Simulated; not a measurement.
# Sc(0001) / 4.5 Å vacuum / Sc(0001): how long must the leads be?

How does the current of Sc(0001) / 4.5 Å vacuum / Sc(0001) move with the leads' length?

Calculated with an electronic-structure code; plane-wave DFT, PBE, PAW files; density and current solved under bias between two reservoirs (Landauer), atoms on ideal sites.

## Step 1: The structure

The cell holds 14 atoms: 14 Sc. Cell: a = 3.309 Å, b = 3.309 Å, c = 50.108 Å, α = 90.0°, β = 90.0°, γ = 120.0°. It derives from Sc. Regions: left lead, 7 atoms (7 Sc); right lead, 7 atoms (7 Sc). Vacuum lies along c.

## Step 2: Leads of 15.8 Å

The density is solved on a 7×7 mesh with one point along the slab's normal, since vacuum closes the cell; the transmission takes a finer 14×14 mesh, because tunnelling weighs small parts of the zone. The current is taken at 300 K, and the energy step of 0.036 eV resolves that Fermi function; the density is filled with the wider smearing of 0.1 eV, which the coarser mesh needs. The outer part of each lead acts as a reservoir. Here each lead spans 15.8 Å between its outer planes; longer leads screen the junction better and cost more bands and plane waves.

Contents of input.yaml:

```yaml
crystal:
  lattice:
    - [3.3088, 0.0, 0.0]
    - [-1.6544, 2.865504856, 0.0]
    - [0.0, 0.0, 50.108]
  atoms:
    - { symbol: Sc, position: [0.3333333333, 0.6666666667, 0.1396982518] }
    - { symbol: Sc, position: [0.6666666667, 0.3333333333, 0.1922647082] }
    - { symbol: Sc, position: [0.3333333333, 0.6666666667, 0.2448311647] }
    - { symbol: Sc, position: [0.6666666667, 0.3333333333, 0.2973976211] }
    - { symbol: Sc, position: [0.3333333333, 0.6666666667, 0.3499640776] }
    - { symbol: Sc, position: [0.6666666667, 0.3333333333, 0.402530534] }
    - { symbol: Sc, position: [0.3333333333, 0.6666666667, 0.4550969905] }
    - { symbol: Sc, position: [0.3333333333, 0.6666666667, 0.5449030095] }
    - { symbol: Sc, position: [0.6666666667, 0.3333333333, 0.597469466] }
    - { symbol: Sc, position: [0.3333333333, 0.6666666667, 0.6500359224] }
    - { symbol: Sc, position: [0.6666666667, 0.3333333333, 0.7026023789] }
    - { symbol: Sc, position: [0.3333333333, 0.6666666667, 0.7551688353] }
    - { symbol: Sc, position: [0.6666666667, 0.3333333333, 0.8077352918] }
    - { symbol: Sc, position: [0.3333333333, 0.6666666667, 0.8603017482] }
kpoints:
  mp_grid: { grid: [7, 7, 1] }
hamiltonian:
  xc: pbe
scf:
  occupations: { method: fermi_dirac, width: 0.1 }
  max_iter: 80
output:
  current_voltage:
    leads: [[2, 4], [9, 11]]
    bias: [0.5]
    kmesh: [14, 14]
    de: 0.036
    electrode_ends: [6, 7]
  write_potential: true
  write_density: true
  volumetric_format: npy
```

Started as:

```bash
> dft run input.yaml --threads 4 --pin off --max-ram 15360MiB --backend cpu --events-out ev --progress --plain --runs-dir out
```

Numbers of over 12 decimals in the logs are rounded to 6 here.

What it wrote:

```text
Engine: dft, aarch64-unknown-linux-gnu
Pseudopotentials: kind: paw
Pseudopotential: Sc, paw, valence charge 11, recommended cutoff 420 eV (normal), Sc.paw
Functional definition: PBE
  parameter kappa = 0.804
  parameter beta = 0.066725
  exchange = pbe_x(kappa = kappa, mu = beta*pi^2/3)
  correlation = pbe_c(beta = beta)
Crystal: 14 atoms, lattice volume = 475.093 Å³
Basis set: ecut = 420 eV, 9455 PW (Γ)
Bands: 93, of which v1, the nominal top of the filled ones, is band 77 counted from 1 (76 counted from 0)
Symmetry: 12 space group operations
Space group: P-6m2 (ITA 187), of the structure as read, at distance tolerance 7.8e-5 Å
k-points: 8 of 49 (time reversal used)
Non-local potential: Sc, projectors of the file, l = 0: 3, l = 1: 2, l = 2: 3, l = 3: 1
PAW form: soft (Blöchl's): semilocal exchange-correlation on the pseudo side does not see the compensation charge
PAW one-centre angular grid: Sc, 590 points (default); XC on 64 Gauss nodes
Initial density: superposition of atomic densities (neutral atoms: chi_scale 0, normalization atom), corrected by the library's trained network
Initial wavefunctions: pseudopotential atomic-orbital guess
Functional: x = pbe(κ = 0.804, μ = 0.219515), c = pbe(β = 0.066725)
SCF iter   1: F=—  HF=-29899.294661 eV  |F-HF|=—  |Δ(HF+E_count)|=         —  Δρ=3.09e-3  dr2=2.55e0  ethr=1.77e-3  ⟨swp⟩=9.4  Hψ=3793  notcnv=0
preconditioner: auto → LDOS  [metal: Δε(μ)=0.009 eV  Ē_g=1.952 eV  σ=0.100 eV  W_gap=0.02  n_scr=90 (ndim 8)  ℏωp=11.0 eV  f_vac=0.201  D(μ)=30.03/eV (n_scr^D=298)  β→1.0]
SCF iter   2: F=—  HF=-29899.287789 eV  |F-HF|=—  |Δ(HF+E_count)|=   6.87e-3  Δρ=1.17e-3  dr2=5.39e-2  ethr=1.65e-3  ⟨swp⟩=1.0  Hψ=856  notcnv=0
SCF iter   3: F=—  HF=-29899.288474 eV  |F-HF|=—  |Δ(HF+E_count)|=   6.85e-4  Δρ=3.75e-4  dr2=1.48e-3  ethr=3.50e-5  ⟨swp⟩=2.0  Hψ=810  notcnv=0
SCF iter   4: F=—  HF=-29899.288600 eV  |F-HF|=—  |Δ(HF+E_count)|=   1.26e-4  Δρ=2.34e-4  dr2=5.73e-4  ethr=9.60e-7  ⟨swp⟩=3.0  Hψ=1408  notcnv=0
SCF iter   5: F=—  HF=-29899.288564 eV  |F-HF|=—  |Δ(HF+E_count)|=   3.62e-5  Δρ=6.97e-5  dr2=7.28e-5  ethr=3.72e-7  ⟨swp⟩=2.0  Hψ=1249  notcnv=0
SCF iter   6: F=—  HF=-29899.288296 eV  |F-HF|=—  |Δ(HF+E_count)|=   2.68e-4  Δρ=1.86e-5  dr2=1.29e-5  ethr=4.73e-8  ⟨swp⟩=2.4  Hψ=1298  notcnv=0
SCF iter   7: F=—  HF=-29899.288297 eV  |F-HF|=—  |Δ(HF+E_count)|=   6.85e-7  Δρ=8.48e-6  dr2=4.19e-6  ethr=8.41e-9  ⟨swp⟩=1.8  Hψ=755  notcnv=0
SCF iter   8: F=—  HF=-29899.288297 eV  |F-HF|=—  |Δ(HF+E_count)|=   2.80e-8  Δρ=3.00e-6  dr2=3.22e-7  ethr=2.72e-9  ⟨swp⟩=2.2  Hψ=790  notcnv=0
SCF iter   9: F=-29899.288297 eV  HF=-29899.288297 eV  |F-HF|=7.23e-9  |Δ(HF+E_count)|=   2.21e-7  Δρ=1.12e-6  dr2=1.36e-8  ethr=6.49e-11  ⟨swp⟩=25.0  Hψ=2428  notcnv=0
SCF 1 converged in 9 iterations: F = -29899.288297 eV  dr2 = 1.36e-8
  greatest PAW one-centre occupation: 0.998 electrons in one spin orbital (limit 2), on the Sc atom at site 3 (counted from 0), in its partial waves of l = 0
bias +0 V, iteration  1: dr2 6.63e-3 eV, mean Fermi level 5.8653 eV
bias +0 V, iteration  2: dr2 1.16e-3 eV, mean Fermi level 5.8683 eV
bias +0 V, iteration  3: dr2 2.30e-4 eV, mean Fermi level 5.8683 eV
bias +0 V, iteration  4: dr2 8.55e-6 eV, mean Fermi level 5.8689 eV
bias +0 V, iteration  5: dr2 1.55e-6 eV, mean Fermi level 5.8689 eV
bias +0 V, iteration  6: dr2 1.71e-7 eV, mean Fermi level 5.8690 eV
bias +0 V, iteration  7: dr2 5.08e-8 eV, mean Fermi level 5.8691 eV
bias +0.5 V, iteration  1: dr2 5.09e2 eV, mean Fermi level 5.8781 eV
bias +0.5 V, iteration  2: dr2 2.36e1 eV, mean Fermi level 5.8547 eV
bias +0.5 V, iteration  3: dr2 2.99e0 eV, mean Fermi level 5.8692 eV
bias +0.5 V, iteration  4: dr2 3.23e-2 eV, mean Fermi level 5.8648 eV
bias +0.5 V, iteration  5: dr2 2.59e-3 eV, mean Fermi level 5.8660 eV
bias +0.5 V, iteration  6: dr2 8.39e-4 eV, mean Fermi level 5.8656 eV
bias +0.5 V, iteration  7: dr2 7.64e-6 eV, mean Fermi level 5.8656 eV
bias +0.5 V, iteration  8: dr2 1.53e-6 eV, mean Fermi level 5.8657 eV
bias +0.5 V, iteration  9: dr2 1.92e-6 eV, mean Fermi level 5.8656 eV
bias +0.5 V, iteration 10: dr2 8.59e-8 eV, mean Fermi level 5.8656 eV
transmission: 70 of 672 steps passed
transmission: 135 of 672 steps passed
[...]
transmission: 696 of 696 steps passed
WARN: The output density's exchange-correlation potential varies sharply where the density is thin. Do not read a vacuum level from v_tot or v_xc, or from such a field of the output density. On a cell that repeats whose density bears no net charge and no dipole along the vacuum's axis use v_es (v_loc + v_h of the components); under efield.dipole_correction with no amplitude use v_es + v_field, which holds any externa [...]
SCF converged after 9 iterations
Free energy (F): -29899.288297 eV
Harris-Foulkes:  -29899.288297 eV  (|F-HF|=7.23e-9)
Internal energy: -29898.314676 eV  (E = F + TS)
E sigma→0 (E₀):  -29898.801486 eV
Entropy (-TS):   -0.973622 eV (-69.544 meV/atom)
Fermi energy:    5.867007 eV
--- Per-component energies (eV) ---
  E_band       = -2899.417060
  E_kinetic    = 3635.104946
  E_local      = -97155.564108  (includes V_loc(G=0)·N_el)
  E_nonlocal   = 1166.358556
  E_hartree    = 46437.198492
  E_xc         = -1451.287799
  E_vxc        = -1795.489827  (∫ρ·V_xc dr)
  E_paw        = -13376.461369  (= ΣΔE_a)
  E_vpaw       = -1624.216783  (= ΣTr[D̂ρ^β])
  E_aug_tail   = 0.000151  (compensation charges beyond the density's cutoff)
  E_ewald      = 30846.336455
  E_smearing   = -0.973622  (= −TS)
  E_closure    = 0.000000  (closes the sum)
  Σ components = -29899.288297   (vs F -29899.288297, Δ=0.00e0)
--- Band table (eV; the first three rows and the last of 8) ---
  k-point 0: bands = [... 73 lower, 6.2835, 6.2846, 6.3747, 6.3779, 6.6157, 6.6168, 6.9464, 6.9480, ... 12 higher]
  k-point 1: bands = [... 73 lower, 6.0201, 6.0205, 6.1863, 6.1939, 6.4735, 6.4955, 6.8123, 6.8383, ... 12 higher]
  k-point 2: bands = [... 73 lower, 5.7207, 5.7608, 5.9097, 5.9644, 6.1099, 6.1871, 6.2010, 6.2042, ... 12 higher]
  k-point 7: bands = [... 73 lower, 5.5095, 5.6462, 5.6719, 5.6831, 5.6946, 5.8755, 5.9152, 5.9278, ... 12 higher]
--- Current–voltage curve ---
  leads      : [2, 4] from 7.00 to 22.80 and [9, 11] from 27.30 to 43.11 Å, reservoirs outside 16.80 and 33.30
  electrodes : end at 22.80 and 27.30 Å
  density    : 294 bands, filled at a thermal energy of 1.000e-1 eV; current at 300 K
  bias (V)   current (A)   every other point   every other energy   edges, levels   drop (V)   electrons moved   misfit (meV)   iterations
        +0      0.0000e0            0.0000e0             0.0000e0        0.0000e0     +0.000            0.00e0          980.0   7
      +0.5     6.3205e-6           7.3710e-6            6.3291e-6       3.5956e-7     +0.413          -4.49e-3         1097.5   10
  At 0 V the conductance is 2.5723e-5 S, 2.7130e14 S/m².
```

Run time: 4.8 min. Hardware: 4 threads of Arm Neoverse V1, shared host; peak memory 3.4 GiB.

The run finished; it serves as a test, and its numbers are not taken as the result.

## Step 3: Leads of 23.7 Å

Here each lead spans 23.7 Å between its outer planes; longer leads screen the junction better and cost more bands and plane waves.

System of this step: Sc(0001) / 4.5 Å vacuum / Sc(0001). The cell holds 20 atoms: 20 Sc. Its edges and angles: a = 3.309 Å, b = 3.309 Å, c = 65.912 Å, α = 90.0°, β = 90.0°, γ = 120.0°. It derives from Sc. Regions: left lead, 10 atoms (10 Sc); right lead, 10 atoms (10 Sc). Vacuum lies along c.

Contents of input.yaml:

```yaml
crystal:
  lattice:
    - [3.3088, 0.0, 0.0]
    - [-1.6544, 2.865504856, 0.0]
    - [0.0, 0.0, 65.912]
  atoms:
    - { symbol: Sc, position: [0.3333333333, 0.6666666667, 0.106202209] }
    - { symbol: Sc, position: [0.6666666667, 0.3333333333, 0.1461645831] }
    - { symbol: Sc, position: [0.3333333333, 0.6666666667, 0.1861269572] }
    - { symbol: Sc, position: [0.6666666667, 0.3333333333, 0.2260893312] }
    - { symbol: Sc, position: [0.3333333333, 0.6666666667, 0.2660517053] }
    - { symbol: Sc, position: [0.6666666667, 0.3333333333, 0.3060140794] }
    - { symbol: Sc, position: [0.3333333333, 0.6666666667, 0.3459764535] }
    - { symbol: Sc, position: [0.6666666667, 0.3333333333, 0.3859388275] }
    - { symbol: Sc, position: [0.3333333333, 0.6666666667, 0.4259012016] }
    - { symbol: Sc, position: [0.6666666667, 0.3333333333, 0.4658635757] }
    - { symbol: Sc, position: [0.6666666667, 0.3333333333, 0.5341364243] }
    - { symbol: Sc, position: [0.3333333333, 0.6666666667, 0.5740987984] }
    - { symbol: Sc, position: [0.6666666667, 0.3333333333, 0.6140611725] }
    - { symbol: Sc, position: [0.3333333333, 0.6666666667, 0.6540235465] }
    - { symbol: Sc, position: [0.6666666667, 0.3333333333, 0.6939859206] }
    - { symbol: Sc, position: [0.3333333333, 0.6666666667, 0.7339482947] }
    - { symbol: Sc, position: [0.6666666667, 0.3333333333, 0.7739106688] }
    - { symbol: Sc, position: [0.3333333333, 0.6666666667, 0.8138730428] }
    - { symbol: Sc, position: [0.6666666667, 0.3333333333, 0.8538354169] }
    - { symbol: Sc, position: [0.3333333333, 0.6666666667, 0.893797791] }
kpoints:
  mp_grid: { grid: [7, 7, 1] }
hamiltonian:
  xc: pbe
scf:
  occupations: { method: fermi_dirac, width: 0.1 }
  max_iter: 80
output:
  current_voltage:
    leads: [[4, 6], [14, 16]]
    bias: [0.5]
    kmesh: [14, 14]
    de: 0.036
    electrode_ends: [9, 10]
  write_potential: true
  write_density: true
  volumetric_format: npy
```

What it wrote:

```text
[...]
Crystal: 20 atoms, lattice volume = 624.937 Å³
Basis set: ecut = 420 eV, 12401 PW (Γ)
Bands: 132, of which v1, the nominal top of the filled ones, is band 110 counted from 1 (109 counted from 0)
Symmetry: 12 space group operations
[...]
k-points: 8 of 49 (time reversal used)
[...]
SCF iter   1: F=—  HF=-42714.339803 eV  |F-HF|=—  |Δ(HF+E_count)|=         —  Δρ=2.93e-3  dr2=4.33e0  ethr=1.77e-3  ⟨swp⟩=9.9  Hψ=5226  notcnv=0
[...]
SCF iter   9: F=-42714.332779 eV  HF=-42714.332779 eV  |F-HF|=2.63e-8  |Δ(HF+E_count)|=   2.89e-7  Δρ=1.13e-6  dr2=3.27e-8  ethr=4.55e-11  ⟨swp⟩=33.1  Hψ=3774  notcnv=0
SCF 1 converged in 9 iterations: F = -42714.332779 eV  dr2 = 3.27e-8
[...]
bias +0 V, iteration  1: dr2 2.62e-3 eV, mean Fermi level 6.6447 eV
bias +0 V, iteration  2: dr2 2.07e-4 eV, mean Fermi level 6.6463 eV
bias +0 V, iteration  3: dr2 1.29e-4 eV, mean Fermi level 6.6461 eV
bias +0 V, iteration  4: dr2 9.44e-6 eV, mean Fermi level 6.6463 eV
bias +0 V, iteration  5: dr2 6.99e-7 eV, mean Fermi level 6.6464 eV
bias +0 V, iteration  6: dr2 6.69e-8 eV, mean Fermi level 6.6464 eV
bias +0.5 V, iteration  1: dr2 1.26e3 eV, mean Fermi level 6.6560 eV
bias +0.5 V, iteration  2: dr2 1.91e2 eV, mean Fermi level 6.6414 eV
bias +0.5 V, iteration  3: dr2 4.08e0 eV, mean Fermi level 6.6468 eV
bias +0.5 V, iteration  4: dr2 1.41e-1 eV, mean Fermi level 6.6434 eV
bias +0.5 V, iteration  5: dr2 1.36e-2 eV, mean Fermi level 6.6449 eV
bias +0.5 V, iteration  6: dr2 5.16e-3 eV, mean Fermi level 6.6448 eV
bias +0.5 V, iteration  7: dr2 2.52e-4 eV, mean Fermi level 6.6450 eV
bias +0.5 V, iteration  8: dr2 1.08e-5 eV, mean Fermi level 6.6450 eV
bias +0.5 V, iteration  9: dr2 8.30e-6 eV, mean Fermi level 6.6450 eV
bias +0.5 V, iteration 10: dr2 2.93e-7 eV, mean Fermi level 6.6450 eV
bias +0.5 V, iteration 11: dr2 1.18e-7 eV, mean Fermi level 6.6450 eV
bias +0.5 V, iteration 12: dr2 1.34e-8 eV, mean Fermi level 6.6450 eV
transmission: 92 of 888 steps passed
transmission: 178 of 888 steps passed
[...]
transmission: 888 of 888 steps passed
[...]
SCF converged after 9 iterations
Free energy (F): -42714.332779 eV
[...]
Internal energy: -42712.974527 eV  (E = F + TS)
E sigma→0 (E₀):  -42713.653653 eV
Entropy (-TS):   -1.358252 eV (-67.913 meV/atom)
Fermi energy:    6.645078 eV
[...]
--- Band table (eV; the first three rows and the last of 8) ---
  k-point 0: bands = [... 106 lower, 7.0762, 7.1642, 7.1665, 7.3288, 7.3301, 7.5468, 7.5470, 7.7864, ... 18 higher]
  k-point 1: bands = [... 106 lower, 6.8308, 6.9655, 6.9710, 7.1635, 7.1760, 7.4061, 7.4279, 7.6245, ... 18 higher]
  k-point 2: bands = [... 106 lower, 6.5616, 6.6756, 6.7167, 6.8355, 6.8916, 6.9509, 6.9551, 6.9708, ... 18 higher]
  k-point 7: bands = [... 106 lower, 6.3705, 6.3800, 6.4151, 6.4282, 6.5141, 6.5295, 6.5850, 6.6085, ... 18 higher]
--- Current–voltage curve ---
[...]
electrodes : end at 30.71 and 35.21 Å
  density    : 352 bands, filled at a thermal energy of 1.000e-1 eV; current at 300 K
[...]
At 0 V the conductance is 2.5561e-5 S, 2.6959e14 S/m².
```

The job ended after 6.9 min (4 threads; peak memory 4.8 GiB).

Numbers from this step:

```
free energy                               : -42714.3328 eV
energy at zero smearing                   : -42713.6537 eV
Fermi energy                              : 6.645 eV
conductance at 0 V                        : 2.70e14 S/m²
conductance at 0 V per cell               : 0.3299 G₀
current at 0.5 V                          : 6.33e-6 A
voltage drop at 0.5 V                     : 0.4173 V
cell area                                 : 9.481 Å²
I/V at the lowest positive bias, per cell : 0.1635 G₀
```

Cell area 9.481 Å². Current through one cell, I against bias:

```
bias (V)  current through one cell, I (μA)
   0.000                                 0
   0.500                              6.33
```

Curves for up to five of the biases; the window between the two Fermi levels is ±V/2. Transmission per spin, zone mean against energy, zero at the mean Fermi level; read off at these points:

```
energy (eV)    0 V   0.5 V
     -0.540      -   0.223
     -0.504      -   0.275
     -0.468      -   0.301
     -0.432      -   0.261
     -0.396      -   0.212
     -0.360      -   0.236
     -0.324      -   0.182
     -0.288  0.356   0.152
     -0.252  0.339   0.106
     -0.216  0.336   0.197
     -0.180  0.334   0.261
     -0.144  0.337   0.278
     -0.108  0.336   0.260
     -0.072  0.337   0.271
     -0.036  0.336   0.182
      0.000  0.331   0.121
      0.036  0.324  0.0944
      0.072  0.328   0.120
      0.108  0.324   0.133
      0.144  0.305   0.101
      0.180  0.267  0.0697
      0.216  0.167  0.0682
      0.252  0.174   0.124
      0.288  0.178  0.0835
      0.324      -  0.0614
      0.360      -  0.0638
      0.396      -  0.0183
      0.432      -  0.0143
      0.468      -  0.0199
      0.504      -  0.0254
      0.540      -  0.0311
```

The open channels of the leads at 0 V, zone mean by energy, zero at the Fermi level:

```
energy (eV)  channels left  channels right
     -0.288           1.07            1.07
     -0.252           1.13            1.13
     -0.216           1.16            1.16
     -0.180           1.19            1.19
     -0.144           1.22            1.22
     -0.108           1.38            1.38
     -0.072           1.38            1.38
     -0.036           1.44            1.44
      0.000           1.44            1.44
      0.036           1.41            1.41
      0.072           1.38            1.38
      0.108           1.26            1.26
      0.144           1.29            1.29
      0.180          0.980           0.980
      0.216          0.582           0.582
      0.252          0.582           0.582
      0.288          0.582           0.582
```

Hartree potential energy less that at 0 V, planar mean, 0.5 V against z:

z (Å), Hartree potential energy less that at 0 V, planar mean, 0.5 V (eV) and a bar from the least value:
```
        2      0.112 ######################
        4      0.219 ############################
        6      0.257 ##############################
        8      0.250 ##############################
       10      0.249 ##############################
       12      0.248 ##############################
       14      0.247 #############################
       16      0.239 #############################
       18      0.230 ############################
       20      0.212 ###########################
       22      0.207 ###########################
       24      0.204 ###########################
       26      0.203 ###########################
       28      0.174 #########################
       30      0.131 #######################
       32     -0.016 ##############
       34      0.078 ####################
       36     -0.151 ######
       38     -0.194 ####
       40     -0.207 ###
       42     -0.213 ###
       44     -0.219 ##
       46     -0.224 ##
       48     -0.234 ##
       50     -0.245 #
       52     -0.250 #
       54     -0.251 #
       56     -0.251 #
       58     -0.253 
       60     -0.261 
       62     -0.218 ##
       64     -0.110 #########
```

The biased cycles converged, and the potential of a lead differs from one period to the next by at most 65 meV, more than the few hundredths of an eV wanted.

[end of part 1 of 2]

[Logs are printed without paths, hosts, clocks, repeated set-up lines and the standing remarks that a program may print on its own settings, such as how far it seeks lower states.]

[Hosts, paths, dates, database ids (printed as entryN), source tags and the programs' standing remarks are cut or masked in the printed files.]
